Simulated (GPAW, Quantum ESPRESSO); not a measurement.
**Core-hole calculation of the Mg K edge in MgO (Periclase, Fm-3m)**

Do two independent programs agree on the Mg K edge of MgO (Periclase, Fm-3m)? The same cell and functional are run with XSpectra and with GPAW.

Main program and level: Quantum ESPRESSO 7.5; core-hole supercells, plane-wave PAW PBE (first program; GPAW 26.7.0 follows as the second).

The database entry behind the starting cell differs from later determinations by our own check (about 0.1 % long), so it need not match the best structure at ambient conditions.

**1. The structure**

The structure is cubic, space group Fm-3m (No. 225). The conventional cell has a = 4.217 Å, b = 4.217 Å, c = 4.217 Å, α = 90.00°, β = 90.00°, γ = 90.00°. Nearest to Mg lie 6 O at 2.11 Å. O has 6 Mg at 2.11 Å nearest. Farther neighbours and most contacts between anions are not listed.

Structure file:

```cif
data_structure
_symmetry_space_group_name_H-M 'Fm-3m'
_symmetry_Int_Tables_number 225
_cell_length_a 4.2170
_cell_length_b 4.2170
_cell_length_c 4.2170
_cell_angle_alpha 90.000
_cell_angle_beta 90.000
_cell_angle_gamma 90.000
_cell_volume 74.99
loop_
_atom_site_label
_atom_site_type_symbol
_atom_site_symmetry_multiplicity
_atom_site_Wyckoff_symbol
_atom_site_fract_x
_atom_site_fract_y
_atom_site_fract_z
_atom_site_occupancy
Mg1 Mg 4 a 0.00000 0.00000 0.00000 1
O1 O 4 b 0.50000 0.00000 0.00000 1
```

**2. Ground state of the crystal (Quantum ESPRESSO)**

A plain self-consistent run shows whether there is a gap, which decides the set-up of the core-hole run.

scf.in

```
&control
   calculation='scf', prefix='x', pseudo_dir='../pp', outdir='tmp', tprnfor=.true.
/
&system
   ibrav=0, nat=2, ntyp=2, nbnd=8
   ecutwfc=47, ecutrho=360
   occupations='smearing', smearing='mv', degauss=0.015
/
&electrons
   conv_thr=2.0e-08, electron_maxstep=120
   mixing_beta=0.5
/
ATOMIC_SPECIES
Mg3 1.0 Mg.pbe-nx-kjpaw.UPF
O 1.0 O.pbe-n-kjpaw.UPF
CELL_PARAMETERS angstrom
  0.00000000 2.10850000 2.10850000
  2.10850000 0.00000000 2.10850000
  2.10850000 2.10850000 0.00000000
ATOMIC_POSITIONS crystal
Mg3  0.00000000 0.00000000 0.00000000
O    0.50000000 0.50000000 0.50000000
K_POINTS automatic
11 11 11 0 0 0
```

Mg.pbe-nx-kjpaw.ld1.in

```
&input
   title='Mg', zed=12., rel=1, iswitch=3, dft='PBE',
   config='[Ne] 3s2 3p0 3d-1'
/
&inputp
   file_pseudopw='Mg.pbe-nx-kjpaw.UPF', author='',
   lpaw=.true.,
   pseudotype=3,
   lloc=-1,
   rcloc=2.0,
   which_augfun='PSQ',
   rmatch_augfun_nc=.true.,
   nlcc=.true.,
   new_core_ps=.true.,
   rcore=1.6,
   tm=.true.,
   lgipaw_reconstruction=.true., use_paw_as_gipaw=.true.
/
6
3S  1  0  2.00  0.00  1.80  2.10  0.0
3S  1  0  0.00  4.00  1.80  2.10  0.0
3P  2  1  0.00  0.00  1.80  2.10  0.0
3P  2  1  0.00  3.00  1.80  2.10  0.0
3D  3  2  0.00  0.10  1.80  2.10  0.0
3D  3  2  0.00  1.00  1.80  2.10  0.0
```

O.pbe-n-kjpaw.ld1.in

```
&input
   title='O', zed=8., rel=1, iswitch=3, dft='PBE',
   config='[He] 2s2 2p4'
/
&inputp
   file_pseudopw='O.pbe-n-kjpaw.UPF', author='',
   lpaw=.true.,
   pseudotype=3,
   lloc=-1,
   rcloc=1.1,
   which_augfun='PSQ',
   rmatch_augfun_nc=.true.,
   nlcc=.true.,
   new_core_ps=.true.,
   rcore=0.7,
   tm=.true.,
   lgipaw_reconstruction=.true., use_paw_as_gipaw=.true.
/
4
2S  1  0  2.00  0.00  1.00  1.30  0.0
2S  1  0  0.00  1.00  1.00  1.30  0.0
2P  2  1  4.00  0.00  0.90  1.35  0.0
2P  2  1  0.00  0.05  0.90  1.35  0.0
```

Command:

```sh
> OMP_NUM_THREADS=1 mpirun --oversubscribe --bind-to none -np 4 pw.x -nk 4 -in scf.in > scf.out
```

What it wrote:

```text
     [... banner and references ...]
using ibrav=0 with symmetry is DISCOURAGED, use correct ibrav instead

     G-vector sticks info
     --------------------

     Using Slab Decomposition

     bravais-lattice index     =            0
     lattice parameter (alat)  =       5.6349  a.u.
     unit-cell volume          =     126.5166 (a.u.)^3
     number of atoms/cell      =            2
     number of atomic types    =            2
     number of electrons       =         8.00
     number of Kohn-Sham states=            8
     kinetic-energy cutoff     =      47.0000  Ry
     charge density cutoff     =     360.0000  Ry
     scf convergence threshold =      2.0E-08
     mixing beta               =       0.5000
     number of iterations used =            8  plain     mixing
     Exchange-correlation= SLA  PW   PBX  PBC
                           (   1   4   3   4   0   0   0)

     celldm(1)=   5.634916  celldm(2)=   0.000000  celldm(3)=   0.000000
     celldm(4)=   0.000000  celldm(5)=   0.000000  celldm(6)=   0.000000

     crystal axes: (cart. coord. in units of alat)
               a(1) = (   0.000000   0.707107   0.707107 )
               a(2) = (   0.707107   0.000000   0.707107 )
               a(3) = (   0.707107   0.707107   0.000000 )

     reciprocal axes: (cart. coord. in units 2 pi/alat)
               b(1) = ( -0.707107  0.707107  0.707107 )
               b(2) = (  0.707107 -0.707107  0.707107 )
               b(3) = (  0.707107  0.707107 -0.707107 )

     PseudoPot. #1 for Mg:     Pseudo is Projector augmented-wave + core cor, Zval =  2.0

     ../pp/O.pbe-n-kjpaw.UPF
     Pseudo is Projector augmented-wave + core cor, Zval =  6.0
     Shape of augmentation charge: PSQ
     Using radial grid of 1095 points,  4 beta functions with:
                l(1) =   0
                l(2) =   0
                l(3) =   1
                l(4) =   1
     Q(r) pseudized with 0 coefficients

     atomic species   valence    mass     pseudopotential
     Mg3               2.00     1.00000     Mg( 1.00)
     O                 6.00     1.00000     O ( 1.00)

     48 Sym. Ops., with inversion, found

   Cartesian axes

     site n.     atom                  positions (alat units)
         1        Mg3    tau(   1) = (   0.0000000   0.0000000   0.0000000  )
         2        O      tau(   2) = (   0.7071068   0.7071068   0.7071068  )

     number of k points=    56  Marzari-Vanderbilt smearing, width (Ry)=  0.0150
                       cart. coord. in units 2pi/alat
        k(    1) = (   0.0000000   0.0000000   0.0000000), wk =   0.0015026
        k(    2) = (   0.0642824   0.0642824  -0.0642824), wk =   0.0120210
        k(    3) = (   0.1285649   0.1285649  -0.1285649), wk =   0.0120210
        k(    4) = (   0.1928473   0.1928473  -0.1928473), wk =   0.0120210
        k(    5) = (   0.2571297   0.2571297  -0.2571297), wk =   0.0120210
[...]
k(   54) = (  -0.1285649  -0.3856946   0.6428243), wk =   0.0721262
        k(   55) = (  -0.0642824  -0.4499770   0.7071068), wk =   0.0360631
        k(   56) = (   0.0000000  -0.3856946   0.6428243), wk =   0.0360631

     Dense  grid:    14553 G-vectors     FFT dimensions: (  36,  36,  36)

     Smooth grid:     5577 G-vectors     FFT dimensions: (  25,  25,  25)

     Initial potential from superposition of free atoms

     starting charge       7.9991, renormalised to       8.0000
     Starting wfcs are    8 randomized atomic wfcs
     Checking if some PAW data can be deallocated...

     per-process dynamical memory:    21.2 Mb

     Self-consistent Calculation

     iteration #  1     ecut=    47.00 Ry     beta= 0.50
     Davidson diagonalization with overlap
     ethr =  1.00E-02,  avg # of iterations =  4.6

     total energy              =     -75.34558695 Ry
     estimated scf accuracy    <       0.46021767 Ry

     iteration #  2     ecut=    47.00 Ry     beta= 0.50
[...]
Davidson diagonalization with overlap
     ethr =  9.67E-05,  avg # of iterations =  3.3

     total energy              =     -75.53400759 Ry
     estimated scf accuracy    <       0.00001338 Ry

[...]
total energy              =     -75.53429017 Ry
[...]
iteration # 10     ecut=    47.00 Ry     beta= 0.50
     Davidson diagonalization with overlap
     ethr =  1.95E-09,  avg # of iterations =  1.0

     total energy              =     -75.53428994 Ry
     estimated scf accuracy    <       0.00000088 Ry

     iteration # 11     ecut=    47.00 Ry     beta= 0.50
     Davidson diagonalization with overlap
     ethr =  1.95E-09,  avg # of iterations =  3.0

     total energy              =     -75.53428991 Ry
     estimated scf accuracy    <       0.00000016 Ry

     iteration # 12     ecut=    47.00 Ry     beta= 0.50
     Davidson diagonalization with overlap
     ethr =  1.95E-09,  avg # of iterations =  3.3

     End of self-consistent calculation

          k = 0.0000 0.0000 0.0000 (   701 PWs)   bands (ev):

   -11.6643   5.5914   5.5914   5.5914  10.2744  21.3930  21.3930  21.3930

          k = 0.0643 0.0643-0.0643 (   691 PWs)   bands (ev):

   -11.5767   5.0401   5.5346   5.5346  10.8072  20.3052  21.5937  21.5937

          k = 0.1286 0.1286-0.1286 (   685 PWs)   bands (ev):

   -11.3320   3.8724   5.3866   5.3866  11.8838  18.8544  22.0369  22.0369

          k = 0.1928 0.1928-0.1928 (   682 PWs)   bands (ev):

   -10.9864   2.6372   5.2011   5.2011  12.8438  18.0232  22.2503  22.2503

          k = 0.2571 0.2571-0.2571 (   682 PWs)   bands (ev):

   -10.6378   1.6281   5.0381   5.0381  13.3401  17.9129  22.0909  22.0909

          k = 0.3214 0.3214-0.3214 (   700 PWs)   bands (ev):

[...]
k =-0.2571-0.3857 0.3857 (   687 PWs)   bands (ev):

[...]
k =-0.1928-0.3214 0.3214 (   688 PWs)   bands (ev):

[...]
k =-0.1286-0.2571 0.2571 (   684 PWs)   bands (ev):

[...]
k =-0.0643-0.1928 0.1928 (   677 PWs)   bands (ev):

[...]
k =-0.0000-0.1286 0.1286 (   680 PWs)   bands (ev):

[...]
k = 0.0000-0.2571 0.2571 (   686 PWs)   bands (ev):

[...]
k = 0.6428-0.0000 0.0000 (   692 PWs)   bands (ev):

[...]
k = 0.2571 0.1286 0.0000 (   680 PWs)   bands (ev):

[...]
k = 0.3857 0.2571-0.1286 (   689 PWs)   bands (ev):

[...]
k = 0.3857 0.1286-0.0000 (   684 PWs)   bands (ev):

[...]
k = 0.4500 0.1928-0.0643 (   687 PWs)   bands (ev):

[...]
k = 0.0000-0.2571 0.3857 (   680 PWs)   bands (ev):

[...]
k = 0.5143 0.1286 0.0000 (   685 PWs)   bands (ev):

[...]
k = 0.0000-0.3857 0.5143 (   695 PWs)   bands (ev):

[...]
k =-0.1928-0.4500 0.7071 (   686 PWs)   bands (ev):

[...]
k =-0.1286-0.3857 0.6428 (   688 PWs)   bands (ev):

   -10.1491   2.1378   3.0508   4.2321  16.4218  17.2823  18.1677  21.8978

          k =-0.0643-0.4500 0.7071 (   700 PWs)   bands (ev):

   -10.1079   2.1100   3.2565   3.9664  16.3784  17.0443  17.9752  21.8716

          k = 0.0000-0.3857 0.6428 (   694 PWs)   bands (ev):

   -10.0890   2.4987   2.7090   3.9634  16.8127  17.4837  17.7270  21.3365

     the Fermi energy is     8.8972 ev

!    total energy              =     -75.53428997 Ry
     total all-electron energy =      -551.435387 Ry
     estimated scf accuracy    <       0.00000002 Ry
     smearing contrib. (-TS)   =      -0.00000000 Ry
     internal energy E=F+TS    =     -75.53428997 Ry

     The total energy is F=E-TS. E is the sum of the following terms:
     one-electron contribution =      -9.33206908 Ry
     hartree contribution      =      10.33377865 Ry
     xc contribution           =     -11.91520769 Ry
     ewald contribution        =     -26.29548598 Ry
     one-center paw contrib.   =     -38.32530588 Ry

     convergence has been achieved in  12 iterations

     Forces acting on atoms (cartesian axes, Ry/au):

     atom    1 type  1   force =     0.00000000    0.00000000    0.00000000
     atom    2 type  2   force =    -0.00000000   -0.00000000    0.00000000

     Total force =     0.000000     Total SCF correction =     0.000000

     XML data file, charge density, pseudopotentials, collected wavefunctions

=------------------------------------------------------------------------------=
   JOB DONE.
=------------------------------------------------------------------------------=
```

It took 4.3 s on 4 MPI ranks of Arm Neoverse V1, shared host; peak memory 0.07 GiB; 17 s of CPU time.

Absorbing atoms carry a label of their own (element plus a letter or digit), as the spectrum program needs them as separate species.

The mesh shows a gap of 4.68 eV, so the hole is first treated in a charged cell, without the excited electron.

**3. Spectrum without a core hole, Mg atom 1 (Quantum ESPRESSO)**

This cheap baseline ignores the attraction of the hole: it shows the absorber's empty states as they are in the ground state.

The absorber has 6 O at 2.11 Å (octahedral, site symmetry m-3m).

xspectra.in

```
&input_xspectra
   calculation='xanes_dipole', edge='K'
   prefix='x', outdir='tmp', xiabs=1, xe0=7.9329
   xonly_plot=.false., x_save_file='xanes.sav'
   xniter=3000, xcheck_conv=20, xerror=0.005
   xcoordcrys=.false., xepsilon(1)=1, xepsilon(2)=0, xepsilon(3)=0
/
&plot
   xnepoint=413, xemin=-10, xemax=45, terminator=.true., cut_occ_states=.true.
   xgamma=0.4
/
&pseudos
   filecore='../Mg.wfc'
/
&cut_occ
   cut_desmooth=0.1, cut_stepl=0.05, cut_stepu=0.05, cut_ierror=1e-5
/
9 9 9 0 0 0
```

Command:

```sh
> OMP_NUM_THREADS=1 mpirun --oversubscribe --bind-to none -np 4 xspectra.x -nk 4 -in xspectra.in > xspectra.out
```

What it wrote:

```text
     [... banner and references ...]
Reading input_file

     calculation: xanes_dipole

     xepsilon  [cartesian coordinates]:   1.000000   0.000000   0.000000

     xonly_plot: FALSE
        => complete calculation: Lanczos + spectrum plot

     filecore (core-wavefunction file): ../Mg.wfc

     main plot parameters:
        cut_occ_states: TRUE
        gamma_mode:  constant
        -> using xgamma [eV]:  0.40
        xemin [eV]: -10.00
        xemax [eV]:  45.00
        xnepoint:  413
        xe0 [eV]:   7.932900 (energy zero read in input file)

[...]
Results of STEP 1 successfully written in x_save_file
     x_save_file name:
     ->  xanes.sav
     x_save_file version:  2

     ... End STEP 1 ...

     ... Begin STEP 2 ...

     The spectrum is calculated using the following parameters:
        xe0 [eV]:    7.9329
        the occupied states are elimintate from the spectrum
        xemin [eV]: -10.00
        xemax [eV]:  45.00
        xnepoint:  413
        constant broadening parameter [eV]:    0.400
        Core level energy [eV]:  -1303.
         (from electron binding energy of neutral atoms in X-ray data booklet)

     Cross-section successfully written in xanes.dat

     ... End STEP 2 ...

                                END JOB XSpectra
```

The job ended after 10 s (4 MPI ranks; peak memory 0.09 GiB; 42 s of CPU time).

The Mg K spectrum, Mg atom 1, no core hole (energy from the lowest empty level; intensity scaled to a mean of 1 over the first 20 eV; the points at xe0, where the cut of filled states can leave a spike, are interpolated):

```csv
E (eV),intensity
-2.0,0.02
-1.5,0.02
-1.0,0.03
-0.5,0.03
0.0,0.04
0.5,0.05
1.0,0.06
1.5,0.08
2.0,0.12
2.5,0.17
3.0,0.33
3.5,0.48
4.0,0.52
4.5,0.61
5.0,0.63
5.5,0.62
6.0,0.49
6.5,0.43
7.0,0.56
7.5,0.68
8.0,0.84
8.5,0.91
9.0,0.98
9.5,0.87
10.0,1.01
10.5,1.18
11.0,1.46
11.5,1.97
12.0,3.37
12.5,3.55
13.0,2.79
13.5,2.20
14.0,1.95
14.5,1.59
15.0,1.28
15.5,1.10
16.0,0.89
16.5,0.75
17.0,0.69
17.5,0.87
18.0,0.91
18.5,0.96
19.0,0.88
19.5,0.77
20.0,0.95
20.5,1.52
21.0,1.33
21.5,1.16
22.0,1.22
22.5,1.10
23.0,1.34
23.5,1.39
24.0,1.47
24.5,1.57
25.0,1.22
25.5,0.85
26.0,0.65
26.5,0.61
27.0,0.75
27.5,0.52
28.0,0.60
28.5,0.79
29.0,0.57
29.5,0.66
30.0,0.61
30.5,0.48
31.0,0.39
31.5,0.42
32.0,0.47
```

Main maxima below 24 eV (height): 4.7 eV (0.66), 9.2 eV (0.98), 12.2 eV (3.66), 18.6 eV (0.97), 20.6 eV (1.60) and 21.8 eV (1.28). A K edge sees empty p states on the absorber.

**4. Another broadening**

The final state's lifetime shortens with energy, so measured features broaden above the edge; the saved Lanczos coefficients are redrawn with a width that grows.

xspectra_plot.in

```
&input_xspectra
   calculation='xanes_dipole', edge='K'
   prefix='x', outdir='tmp', xiabs=1, xe0=7.9329
   xonly_plot=.true., x_save_file='xanes.sav'
   xniter=3000, xcheck_conv=20, xerror=0.005
   xcoordcrys=.false., xepsilon(1)=1, xepsilon(2)=0, xepsilon(3)=0
/
&plot
   xnepoint=413, xemin=-10, xemax=45, terminator=.true., cut_occ_states=.true.
   gamma_mode='variable', gamma_energy(1)=4, gamma_energy(2)=25, gamma_value(1)=0.3, gamma_value(2)=2.5
/
&pseudos
   filecore='../Mg.wfc'
/
&cut_occ
   cut_desmooth=0.1, cut_stepl=0.05, cut_stepu=0.05, cut_ierror=1e-5
/
9 9 9 0 0 0
```

Command:

```sh
> OMP_NUM_THREADS=1 xspectra.x -in xspectra_plot.in > xspectra_plot.out
```

What it wrote:

```text
     [... banner and references ...]
Reading input_file
     -------------------------------------------------------------------------

     calculation: xanes_dipole

     xonly_plot: TRUE
        => only the spectrum plot

     main plot parameters:
        cut_occ_states: TRUE
        gamma_mode:  variable
        -> first, constant up to point ( 4.00, 0.30) [eV]
        -> then, linear up to point (25.00, 2.50) [eV]
        -> finally, constant up to xemax
        xemin [eV]: -10.00
        xemax [eV]:  45.00
        xnepoint:  413
[...]
xemin [eV]: -10.00
        xemax [eV]:  45.00
        xnepoint:  413
        energy-dependent broadening parameter:
         -> first, constant up to point ( 4.00, 0.30) [eV]
         -> then, linear up to point (25.00, 2.50) [eV]
         -> finally, constant up to xemax
        Core level energy [eV]:  -1303.
         (from electron binding energy of neutral atoms in X-ray data booklet)

     Cross-section successfully written in xanes.dat

     -------------------------------------------------------------------------
                                END JOB XSpectra
     -------------------------------------------------------------------------
[key lines of the parts left out:]
Fermi level [eV]:   5.5914
```

It took 5.5 s on 1 MPI rank; peak memory 0.08 GiB.

With a Lorentzian half width 0.3 eV up to 4 eV, rising linearly to 2.5 eV at 25 eV (counted from xe0, 2.3 eV below the zero used here), the maxima are 4.7 eV (0.64), 12.4 eV (2.23) and 21.8 eV (1.14).

**5. Reference energy of the supercell (Quantum ESPRESSO)**

The photon energy needs a difference of total energies, so the cell and mesh of the coming hole run are first run without a hole.

scf.in

```
&control
   calculation='scf', prefix='x', pseudo_dir='../pp', outdir='tmp', tprnfor=.true.
/
&system
   ibrav=0, nat=26, ntyp=2, nbnd=56
   ecutwfc=47, ecutrho=360
   occupations='fixed'
/
&electrons
   conv_thr=2.6e-07, electron_maxstep=120
   mixing_beta=0.5
/
ATOMIC_SPECIES
Mg 1.0 Mg.pbe-nx-kjpaw.UPF
O 1.0 O.pbe-n-kjpaw.UPF
CELL_PARAMETERS angstrom
  0.00000000 6.32550000 2.10850000
  -6.32550000 -2.10850000 0.00000000
  -2.10850000 0.00000000 6.32550000
ATOMIC_POSITIONS crystal
Mg   0.00000000 0.00000000 0.00000000
Mg   0.07692308 0.23076923 0.30769231
Mg   0.76923077 0.30769231 0.07692308
Mg   0.38461538 0.15384615 0.53846154
Mg   0.53846154 0.61538462 0.15384615
Mg   0.15384615 0.46153846 0.61538462
Mg   0.69230769 0.07692308 0.76923077
Mg   0.30769231 0.92307692 0.23076923
Mg   0.84615385 0.53846154 0.38461538
Mg   0.46153846 0.38461538 0.84615385
Mg   0.61538462 0.84615385 0.46153846
Mg   0.23076923 0.69230769 0.92307692
Mg   0.92307692 0.76923077 0.69230769
O    0.19230769 0.57692308 0.26923077
O    0.26923077 0.80769231 0.57692308
O    0.96153846 0.88461538 0.34615385
O    0.57692308 0.73076923 0.80769231
O    0.73076923 0.19230769 0.42307692
O    0.34615385 0.03846154 0.88461538
O    0.88461538 0.65384615 0.03846154
O    0.50000000 0.50000000 0.50000000
O    0.03846154 0.11538462 0.65384615
O    0.65384615 0.96153846 0.11538462
O    0.80769231 0.42307692 0.73076923
O    0.42307692 0.26923077 0.19230769
O    0.11538462 0.34615385 0.96153846
K_POINTS automatic
3 3 3 0 0 0
```

Command:

```sh
> OMP_NUM_THREADS=1 mpirun --oversubscribe --bind-to none -np 4 pw.x -nk 4 -in scf.in > scf.out
```

What it wrote:

```text
     [... banner and references ...]
[banner, memory and clock lines left out]
NOTICE: Bravais lattice has wrong number ( 3) of symmetries - symmetries are disabled
     Found identity + (  0.0769  0.2308  0.3077) symmetry
     This is a supercell, fractional translations are disabled
     using ibrav=0 with symmetry is DISCOURAGED, use correct ibrav instead

     G-vector sticks info

     bravais-lattice index     =            0
     lattice parameter (alat)  =      12.6001  a.u.
[...]
atom    2 type  1   force =     0.00000020   -0.00000005    0.00000034
     atom    3 type  1   force =     0.00000012   -0.00000026    0.00000000
[...]
atom   25 type  2   force =     0.00000197   -0.00000047    0.00000111
     atom   26 type  2   force =     0.00000091    0.00000125    0.00000042

     Total force =     0.000007     Total SCF correction =     0.000012
     SCF correction compared to forces is large: reduce conv_thr to get better values

     XML data file, charge density, pseudopotentials, collected wavefunctions
[key lines of the parts left out:]
!    total energy              =    -981.94574343 Ry
convergence has been achieved in  16 iterations
```

Wall time 3.5 min (4 MPI ranks); peak memory 0.4 GiB.

Reference energy: -97534.588 eV with the cores included.

(Part 1 of 4 ends here.)

[Banner, clock and machine lines of the logs are left out without a mark of their own.]

[Logs are printed without paths, hosts, clocks, repeated set-up lines and the standing remarks that a program may print on its own settings, such as how far it seeks lower states.]

[Hosts, paths, dates, database ids (printed as entryN), source tags and the programs' standing remarks are cut or masked in the printed files.]

[Lists of maxima count a maximum above −3 eV only where it reaches 4 % of the highest in the window and stands out from its surroundings by 2 % of it (1.5 % where it reaches 55 %); shoulders and weaker maxima are passed over, and of the rest the first, up to two pre-edge ones and the few strongest are named.]
